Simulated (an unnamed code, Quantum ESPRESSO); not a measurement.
Entries from a set of simulations; values are calculated unless marked as measured.

```
Evanescent states of HfO2, fluorite type, lattice constant set to 4.993 Å
1.0
     3.53058    0.00000    0.00000
     0.00000    3.53058    0.00000
     0.00000    0.00000    4.99300
Hf O
2 4
Direct
  0.00000 0.00000 0.00000
  0.50000 0.50000 0.50000
  0.50000 0.00000 0.25000
  0.00000 0.50000 0.25000
  0.50000 0.00000 0.75000
  0.00000 0.50000 0.75000
# method: plane-wave DFT, LDA, JTH PAW pseudopotentials (and 2 further levels or steps)
# program: Quantum ESPRESSO 7.5 and the unnamed code
# settings of one run: cutoff 45 Ry, fixed occupations, nbnd 28, SCF threshold 1.00e-9 Ry, jth-lda-2.0 potentials, 8×8×6 k-mesh, mpi ranks 2, pools 2, omp threads 1
# notes: A semilocal gap is too small, often by a third to a half and by more in narrow-gap crystals, so real barriers decay faster. Spin-orbit coupling is left out; depending on the atoms that carry the levels of interest, it can split and shift them by tenths of an eV to an eV or more.
# gap on the SCF mesh: 3.71 eV
# smallest κ at mid-gap among the four k points, at the zone centre: 0.268 Å⁻¹
# peak of the smallest κ in the stop band at the zone centre: 0.268 Å⁻¹
# peak of the smallest κ in the stop band at (1/2, 0): 0.492 Å⁻¹
# peak of the smallest κ in the stop band at (1/2, 1/2): 0.485 Å⁻¹
# peak of the smallest κ in the stop band at (1/4, 0): 0.327 Å⁻¹
# energy of the peak at the zone centre, over the highest filled level: 1.92 eV
# peak at the zone centre by the unnamed code: 0.268 Å⁻¹
```

Measured cost of this study's runs, whether or not they are used above (LDA, HfO2, 6 atoms), on shared hosts:

| program | run | k-mesh | cutoff | hardware | wall time |
| --- | --- | --- | --- | --- | --- |
| unnamed code | SCF and transmission | 8×8×6 | 420 eV | 2 threads of AMD EPYC 9R45 (Zen 5) | 10 s |

Each time is that of one step. Some steps read the files of earlier runs, which need not all be listed here.

[Logs are printed without paths, hosts, clocks, repeated set-up lines and the standing remarks that a program may print on its own settings, such as how far it seeks lower states.]

[Hosts, paths, dates, database ids (printed as entryN), source tags and the programs' standing remarks are cut or masked in the printed files.]

[Maps of the electrostatic potential energy from the unnamed code leave out the sawtooth potential of an applied field or a dipole correction, so their vacuum need not be flat; planar profiles and work functions include it.]
